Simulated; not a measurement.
# ReS2 monolayer (2H): a soft mode frozen in, part 2 of 3

Aim: this structure of ReS2 monolayer (2H) is to be tested for unstable modes, and one is followed downhill.

DFT PBE, scalar-relativistic, plane waves, PAW.

So far, highest frequency on the path or at a solved wavevector (cm⁻¹): step 2 (response at finite wavevector) 387. Also lowest frequency on the path (cm⁻¹): step 2 -130.

## 6. Relaxation from the frozen mode

Starting from the lowest point found, all atoms and the cell are let go, so that strain and other modes of the same symmetry can join in.

Contents of input.yaml:

```yaml
crystal:
  lattice:
    - [4.9696390949, 2.8692224692, 0.0]
    - [1.0e-10, 5.7384449384, 0.0]
    - [0.0, 0.0, 30.0]
  atoms:
    - { symbol: Re, position: [1.0069705312, 0.3333333299, 0.3333333333] }
    - { symbol: Re, position: [0.3333331041, 0.6596962517, 0.3333333333] }
    - { symbol: Re, position: [0.6596966175, 1.0069704183, 0.3333333333] }
    - { symbol: S, position: [0.3333331475, -0.0059740309, 0.3814109328] }
    - { symbol: S, position: [0.6726408146, 0.3333332851, 0.3814109328] }
    - { symbol: S, position: [-0.0059741788, 0.6726409625, 0.3814109867] }
    - { symbol: S, position: [0.3333331475, -0.0059740309, 0.2852557338] }
    - { symbol: S, position: [0.6726408146, 0.3333332851, 0.2852557338] }
    - { symbol: S, position: [-0.0059741788, 0.6726409625, 0.28525568] }
  periodic: [true, true, false]
kpoints:
  mp_grid: { grid: [9, 9, 1] }
hamiltonian:
  xc: pbe
scf:
  occupations: { method: methfessel_paxton, width: 0.15 }
output:
  forces: true
  stress: true
  eigenvalues: true
  write_density: true
  write_potential: true
  elf: true
  volumetric_format: npy
relax:
  adjacent_minimum: "off"
  f_tol: 0.002
  max_steps: 120
  cell: { stress_2d_tol: 0.005 }
```

Started as:

```console
> dft run input.yaml --threads 8 --pin off --max-ram 14336MiB --backend cpu --events-out ev --progress --plain --runs-dir out
```

Numbers of over 12 decimals in the logs are rounded to 6 here.

What it wrote:

```text
[...]
Crystal: 9 atoms, lattice volume = 855.540 Å³
Basis set: ecut = 420 eV, 16805 PW (Γ), exchange–correlation on 80×80×432 points (8 copies of the dense FFT grid, shifted against one another)
Bands: 50, of which v1, the nominal top of the filled ones, is band 41 counted from 1 (40 counted from 0)
Symmetry: 12 space group operations
[...]
k-points: 12 of 81 (time reversal used)
[...]
SCF iter   1: F=—  HF=-38019.043004 eV  |F-HF|=—  |Δ(HF+E_count)|=         —  Δρ=5.13e-3  dr2=3.61e-1  ethr=1.77e-3  ⟨swp⟩=14.2  Hψ=4075  notcnv=0
[...]
SCF iter   7: F=-38019.005501 eV  HF=-38019.005501 eV  |F-HF|=2.34e-7  |Δ(HF+E_count)|=   2.36e-6  S|Δr|=    0.00e0  Δρ=2.92e-6  dr2=3.21e-8  ethr=1.23e-10  ⟨swp⟩=25.5  Hψ=8064  notcnv=0
SCF 1 converged in 7 iterations: F = -38019.005501 eV  dr2 = 3.21e-8
[...]
relax step   1: F+E_penalty+E_count = -38019.00550111 eV  Δ(F+E_penalty+E_count) = +0.000e0 eV  max|allowed force component| = 3.515e-2 eV/Å  Δτ_max = 0.0000 Å  P = -0.130 N/m  Ω = 855.540 Å³  fix = [c, alpha, beta]  reactions: c -0.000 N/m  (7 SCF iters, dr2 threshold 1.00e-7 eV, accepted)
Crystal: 9 atoms, lattice volume = 852.625 Å³
Basis set: ecut = 420 eV, 16721 PW (Γ), exchange–correlation on 80×80×432 points (8 copies of the dense FFT grid, shifted against one another)
[...]
iter 1 solved again at ethr=4.26e-7 eV; its pass at ethr=3.10e-3 eV (dr2=3.45e-4 eV) is discarded
[...]
SCF iter   5: F=-38019.006333 eV  HF=-38019.006332 eV  |F-HF|=1.67e-7  |Δ(HF+E_count)|=   4.51e-7  S|Δr|=    0.00e0  Δρ=3.21e-6  dr2=5.85e-8  ethr=9.54e-11  ⟨swp⟩=18.9  Hψ=7596  notcnv=0
SCF 2 converged in 5 iterations: F = -38019.006333 eV  dr2 = 5.85e-8
[...]
relax step   2: F+E_penalty+E_count = -38019.00633264 eV  Δ(F+E_penalty+E_count) = -8.315e-4 eV  max|allowed force component| = 2.468e-2 eV/Å  Δτ_max = 0.0045 Å  P = +0.036 N/m  Ω = 852.625 Å³  energy of the carried Pulay correction = +1.598e-4 eV  fix = [c, alpha, beta]  reactions: c +0.000 N/m  (5 SCF iters, dr2 threshold 7.72e-8 eV, accepted)
Crystal: 9 atoms, lattice volume = 852.706 Å³
[...]
SCF iter   6: F=-38019.006563 eV  HF=-38019.006563 eV  |F-HF|=2.45e-8  |Δ(HF+E_count)|=   5.87e-8  S|Δr|=    0.00e0  Δρ=8.26e-7  dr2=1.28e-8  ethr=4.70e-11  ⟨swp⟩=19.4  Hψ=6584  notcnv=0
the search or the solves at the SCF's close seem to have found levels that the self-consistency loop had missed (the run counts 1). By its estimate they hold under 1e-12 electrons; where the run keeps them, the occupations were computed again with them
SCF 3 converged in 6 iterations: F = -38019.006563 eV  dr2 = 1.28e-8
[...]
relax step   3: F+E_penalty+E_count = -38019.00656284 eV  Δ(F+E_penalty+E_count) = -2.302e-4 eV  max|allowed force component| = 2.507e-3 eV/Å  Δτ_max = 0.0041 Å  P = +0.013 N/m  Ω = 852.706 Å³  energy of the carried Pulay correction = +1.554e-4 eV  fix = [c, alpha, beta]  reactions: c +0.000 N/m  (6 SCF iters, dr2 threshold 3.81e-8 eV, accepted)
[...]
relax step   4: F+E_penalty+E_count = -38019.00656666 eV  Δ(F+E_penalty+E_count) = -3.813e-6 eV  max|allowed force component| = 8.449e-4 eV/Å  Δτ_max = 0.0006 Å  P = +0.000 N/m  Ω = 852.721 Å³  energy of the carried Pulay correction = +1.546e-4 eV  fix = [c, alpha, beta]  reactions: c +0.000 N/m  (7 SCF iters, dr2 threshold 3.93e-10 eV, accepted)
[...]
SCF iter   1: F=—  HF=-38019.006309 eV  |F-HF|=—  |Δ(HF+E_count)|=         —  Δρ=2.86e-6  dr2=1.27e-8  ethr=1.23e-7  ⟨swp⟩=7.4  Hψ=7325  notcnv=0
eigensolver tolerance schedule: the retry pair's looser diagonalisation over-reported the residual by 7831.05 of it (diagonalisation noise at 0.45 of the residual, at the tolerance the schedule requests for it); recorded, not acted on — ethr = c·dr2/N_el stays at c = 1.0e-1
[...]
SCF iter   2: F=—  HF=-38019.006417 eV  |F-HF|=—  |Δ(HF+E_count)|=   1.08e-4  S|Δr|=    0.00e0  Δρ=1.33e-6  dr2=1.48e-8  ethr=1.57e-11  ⟨swp⟩=6.2  Hψ=2624  notcnv=0
[...]
SCF iter   6: F=-38019.006417 eV  HF=-38019.006417 eV  |F-HF|=3.64e-11  |Δ(HF+E_count)|=  4.37e-11  S|Δr|=    0.00e0  Δρ=4.44e-9  dr2=2.42e-13  ethr=1.00e-12  ⟨swp⟩=13.8  Hψ=3720  notcnv=0
SCF 5 converged in 6 iterations: F = -38019.006417 eV  dr2 = 2.42e-13
relax step   5: F+E_penalty+E_count = -38019.00641728 eV  Δ(F+E_penalty+E_count) = +1.494e-4 eV  max|allowed force component| = 8.464e-4 eV/Å  Δτ_max = 0.0000 Å  P = +0.000 N/m  Ω = 852.721 Å³  fix = [c, alpha, beta]  reactions: c +0.000 N/m  stress off target by 2.69e-4 N/m on what of the cell is left free  SCF on the basis re-selected at this cell (its energy is not comparable with the rows above)  (6 SCF iters)
basis re-selected at this cell: Δ(F+E_penalty+E_count) = +1.494e-4 eV, ΔP = -0.000 N/m vs the last step (what re-selecting the basis moved, of the pressure what is left beyond the Pulay correction that the steps carried, after the strain that the cell walked since its last selection, with what the two solves' SCF thresholds leave and, on support functions, any second-order correction that the steps lacked; it is no m [...]
SCF converged after 6 iterations
[...]
Free energy (F): -38019.006417 eV
[...]
Internal energy: -38018.999334 eV  (E = F + TS)
E sigma→0 (E₀):  -38019.004646 eV
Entropy (-TS):   -0.007083 eV (-0.787 meV/atom)
Fermi energy:    -4.134349 eV
[...]
--- Forces (eV/Å), atoms counted from 1 ---
  atom   1  Re    -0.00073299    -0.00042319     0.00000000
  atom   2  Re     0.00000000     0.00084638    -0.00000000
  atom   3  Re     0.00073299    -0.00042319     0.00000000
  atom   4  S     -0.00000000    -0.00040725     0.00043034
  atom   5  S      0.00035269     0.00020363     0.00043034
  atom   6  S     -0.00035269     0.00020363     0.00043034
  atom   7  S     -0.00000000    -0.00040725    -0.00043034
  atom   8  S      0.00035269     0.00020363    -0.00043034
  atom   9  S     -0.00035269     0.00020363    -0.00043034
  max |Σ_I F_I| component: 3.36e-17 eV/Å
--- 2D stress c σ (N/m, compression-positive) ---
        0.000269       0.000000       0.000000
        0.000000       0.000269       0.000000
        0.000000       0.000000       0.000000
  P = ½ c Tr σ = 0.0003 N/m
--- Band table (eV; the first three rows and the last of 12) ---
  k-point 0: bands = [... 37 lower, -6.1517, -5.6084, -5.3162, -5.3162, -3.4928, -3.4928, -3.0193, -3.0193, ... 5 higher]
  k-point 1: bands = [... 37 lower, -6.3430, -5.6810, -5.1145, -5.0467, -3.5684, -3.3763, -3.1637, -3.1085, ... 5 higher]
  k-point 2: bands = [... 37 lower, -6.5937, -5.9096, -4.7501, -4.5481, -3.6941, -3.4931, -3.3656, -3.1157, ... 5 higher]
  k-point 11: bands = [... 37 lower, -6.9959, -6.9959, -4.0749, -4.0749, -4.0671, -3.6804, -3.5063, -3.5063, ... 5 higher]
--- Relaxed structure (4 steps of the walk, 4 accepted, 1 SCFs on fresh bases) ---
  F+E_penalty+E_count = -38019.00641728 eV   max|allowed force component| = 8.464e-4 eV/Å   (the final SCF, on the basis selected at the relaxed cell)
  cell:  # Å, volume = 852.7207 Å³
    - [4.961444, 2.864491, 0.0]
    - [4.9917515876201204e-11, 5.728982, 0.0]
    - [0.0, 0.0, 30.0]
  atoms:
    - { symbol: Re, position: [1.008368, 0.333333, 0.333333] }
    - { symbol: Re, position: [0.333333, 0.658299, 0.333333] }
    - { symbol: Re, position: [0.658299, 1.008368, 0.333333] }
    - { symbol: S, position: [0.333333, -0.00705497, 0.381534] }
    - { symbol: S, position: [0.673722, 0.333333, 0.381534] }
    - { symbol: S, position: [-0.00705497, 0.673722, 0.381534] }
    - { symbol: S, position: [0.333333, -0.00705497, 0.285133] }
    - { symbol: S, position: [0.673722, 0.333333, 0.285133] }
    - { symbol: S, position: [-0.00705497, 0.673722, 0.285133] }
```

The job ended after 35 s (8 threads of Arm Neoverse V2, shared host; peak memory 2 GiB; 4.4 min of CPU time).

Relaxation path:

| step | energy less that of the first step (eV) | largest force component (eV/Å) | volume (Å³) |
| --- | --- | --- | --- |
| 1 | 0.0000 | 0.0352 | 855.54 |
| 2 | -0.0008 | 0.0247 | 852.63 |
| 3 | -0.0011 | 0.0025 | 852.71 |
| 4 | -0.0011 | 0.0008 | 852.72 |
| 5* | -0.0009 | 0.0008 | 852.72 |

Relaxation steps marked * repeat the geometry before them on a plane-wave basis chosen anew for their cell, so energy and pressure can jump there.

Forces are held to the 12 operations that the run works with; a distortion that breaks them can't arise in this run.

| cell as run | before | after | change |
| --- | --- | --- | --- |
| a (Å) | 5.738 | 5.729 | -0.2 % |
| b (Å) | 5.738 | 5.729 | -0.2 % |

This step gave:

```yaml
area_per_atom: 3.158 Å²
```

Electrostatic potential energy in the ac plane at fractional y = 0.008, with atoms of Re and S within 0.2 Å of it. With pseudopotentials it is smooth inside the atoms' cores, unlike the true potential.

Ten even steps from '_' (-30 eV) to '@' (0 eV), each cell a mean:
```
@@@@@@@@@@@@@@@@@@@@@@@@@@@@@@@@
@@@@@@@@@@@@@@@@@@@@@@@@@@@@@@@@
@@@@@@@@@@@@@@@@@@@@@@@@@@@@@@@@
@@@@@@@@@@@@@@@@@@@@@@@@@@@@@@@@
@@@@@@@@@@@@@@@@@@@@@@@@@@@@@@@@
@@@@@@@@@@@@@@@@@@@@@@@@@@@@@@@@
@@@@@@@@@@@@@@@@@@@@@@@@@@@@@@@@
@@@@@@@@@@@@@@@@@@@@@@@@@@@@@@@@
@@@@@@@@@@@@@@@@@@@@@@@@@@@@@@@@
@@@@@@@@@@@@@@@@@@@@@@@@@@@@@@@@
@@@@@@@@@@@@@@@@@@@@@@@@@@@@@@@@
@@@@@@@@@@@@@@@@@@@@@@@@@@@@@@@@
@@@@@@@@@@@@@@@@@@@@@@@@@@@@@@@@
@@@@@@@@@@@@@@@@@@@@@@@@@@@@@@@@
@@@@##--______--##%%@@@@@@@@@@@@
@@%%%%**==--==++--______..++%%@@
@@@@%%++::::::====::....::**%%@@
@@@@%%==......==%%@@@@@@@@@@@@@@
@@@@@@@@@@@@@@@@@@@@@@@@@@@@@@@@
@@@@@@@@@@@@@@@@@@@@@@@@@@@@@@@@
@@@@@@@@@@@@@@@@@@@@@@@@@@@@@@@@
@@@@@@@@@@@@@@@@@@@@@@@@@@@@@@@@
@@@@@@@@@@@@@@@@@@@@@@@@@@@@@@@@
@@@@@@@@@@@@@@@@@@@@@@@@@@@@@@@@
```
Columns run along a (5.7 Å; values clipped at the 3rd and 97th percentile), rows up along c (30.0 Å). Atoms in or near the plane, at fractional coordinates: Re at (0.66, 0.33), S at (0.33, 0.38), S at (0.33, 0.29).

ELF in the ac plane at fractional y = 0.008, with atoms of Re and S within 0.2 Å of it. It is the smooth field of the valence electrons, not physical close to the nuclei.

Ten even steps from '0' (0.00) to '9' (0.84), each cell a mean:
```
0000000000000000
0000000000000000
0000000000000000
0000000000000000
0000000000000000
0000000000000000
0000000000000000
0000000000000000
0000000000000000
0000000000000000
0000000000000000
0000000000000000
0000111000000000
0036898620000000
0279758973111100
1245546656665221
1257646755664211
0179879972111100
0025777520000000
0000000000000000
0000000000000000
0000000000000000
0000000000000000
0000000000000000
```
Columns run along a (5.7 Å), rows up along c (30.0 Å). Atoms in or near the plane, at fractional coordinates: Re at (0.66, 0.33), S at (0.33, 0.38), S at (0.33, 0.29).

Valence density in the ac plane at fractional y = 0.008, with atoms of Re and S within 0.2 Å of it. It is the smooth field of the valence electrons, not physical close to the nuclei.

Ten steps, logarithmic in the rise over the least value, from '0' (0.0 e/Å³) to '9' (4.2 e/Å³), each cell a mean:
```
0000000000000000
0000000000000000
0000000000000000
0000000000000000
0000000000000000
0000000000000000
0000000000000000
0000000000000000
0000000000000000
0000000000000000
0000000000000000
0000000000000000
0000000000000000
0011232110000000
1246666643332221
2345666679998532
2345666668997532
1245666542222211
0001121100000000
0000000000000000
0000000000000000
0000000000000000
0000000000000000
0000000000000000
```
Columns run along a (5.7 Å), rows up along c (30.0 Å). Atoms in or near the plane, at fractional coordinates: Re at (0.66, 0.33), S at (0.33, 0.38), S at (0.33, 0.29).

The distorted start has space group P-62m; the relaxation ends in P-62m.

## 7. The new phase in its own primitive cell

The relaxed structure is symmetrised, reduced to its primitive cell and relaxed tightly, as its phonons need.

Contents of input.yaml:

```yaml
crystal:
  lattice:
    - [4.9614440888, 2.8644910802, 0.0]
    - [0.0, 5.7289821604, 0.0]
    - [0.0, 0.0, 30.0]
  atoms:
    - { symbol: Re, position: [1.008367603, 0.3333333333, 0.3333333333] }
    - { symbol: Re, position: [0.3333333333, 0.6582990636, 0.3333333333] }
    - { symbol: Re, position: [0.6582990636, 1.008367603, 0.3333333333] }
    - { symbol: S, position: [0.3333333333, -0.0070549651, 0.3815340735] }
    - { symbol: S, position: [0.6737216317, 0.3333333333, 0.3815340735] }
    - { symbol: S, position: [-0.0070549651, 0.6737216317, 0.3815340735] }
    - { symbol: S, position: [0.3333333333, -0.0070549651, 0.2851325932] }
    - { symbol: S, position: [0.6737216317, 0.3333333333, 0.2851325932] }
    - { symbol: S, position: [-0.0070549651, 0.6737216317, 0.2851325932] }
  periodic: [true, true, false]
kpoints:
  mp_grid: { grid: [9, 9, 1] }
hamiltonian:
  xc: pbe
scf:
  occupations: { method: methfessel_paxton, width: 0.15 }
output:
  forces: true
  stress: true
  eigenvalues: true
relax:
  adjacent_minimum: "off"
  f_tol: 0.001
  max_steps: 60
  cell: { stress_2d_tol: 0.002 }
```

What it wrote:

```text
[...]
Crystal: 9 atoms, lattice volume = 852.721 Å³
Basis set: ecut = 420 eV, 16721 PW (Γ), exchange–correlation on 80×80×432 points (8 copies of the dense FFT grid, shifted against one another)
Bands: 50, of which v1, the nominal top of the filled ones, is band 41 counted from 1 (40 counted from 0)
Symmetry: 12 space group operations
[...]
- { symbol: Re, position: [0.333333, 0.658299, 0.333333] }
    - { symbol: Re, position: [0.658299, 1.008368, 0.333333] }
    - { symbol: S, position: [0.333333, -0.00705497, 0.381534] }
    - { symbol: S, position: [0.673722, 0.333333, 0.381534] }
    - { symbol: S, position: [-0.00705497, 0.673722, 0.381534] }
    - { symbol: S, position: [0.333333, -0.00705497, 0.285133] }
    - { symbol: S, position: [0.673722, 0.333333, 0.285133] }
    - { symbol: S, position: [-0.00705497, 0.673722, 0.285133] }
[key lines of the parts left out:]
SCF converged after 9 iterations
Free energy (F): -38019.006417 eV
Fermi energy:    -4.134349 eV
P = ½ c Tr σ = 0.0003 N/m
```

Run time: 17 s. Hardware: 8 threads; peak memory 2 GiB; 2.2 min of CPU time.

Little changed from the start: no atom moved by 0.005 Å and no cell edge by 0.1 %.

The largest force component left is 0.85 meV/Å, within the tolerances set.

(Part 2 of 3 ends here.)

[Logs are printed without paths, hosts, clocks, repeated set-up lines and the standing remarks that a program may print on its own settings, such as how far it seeks lower states.]

[Hosts, paths, dates, database ids (printed as entryN), source tags and the programs' standing remarks are cut or masked in the printed files.]
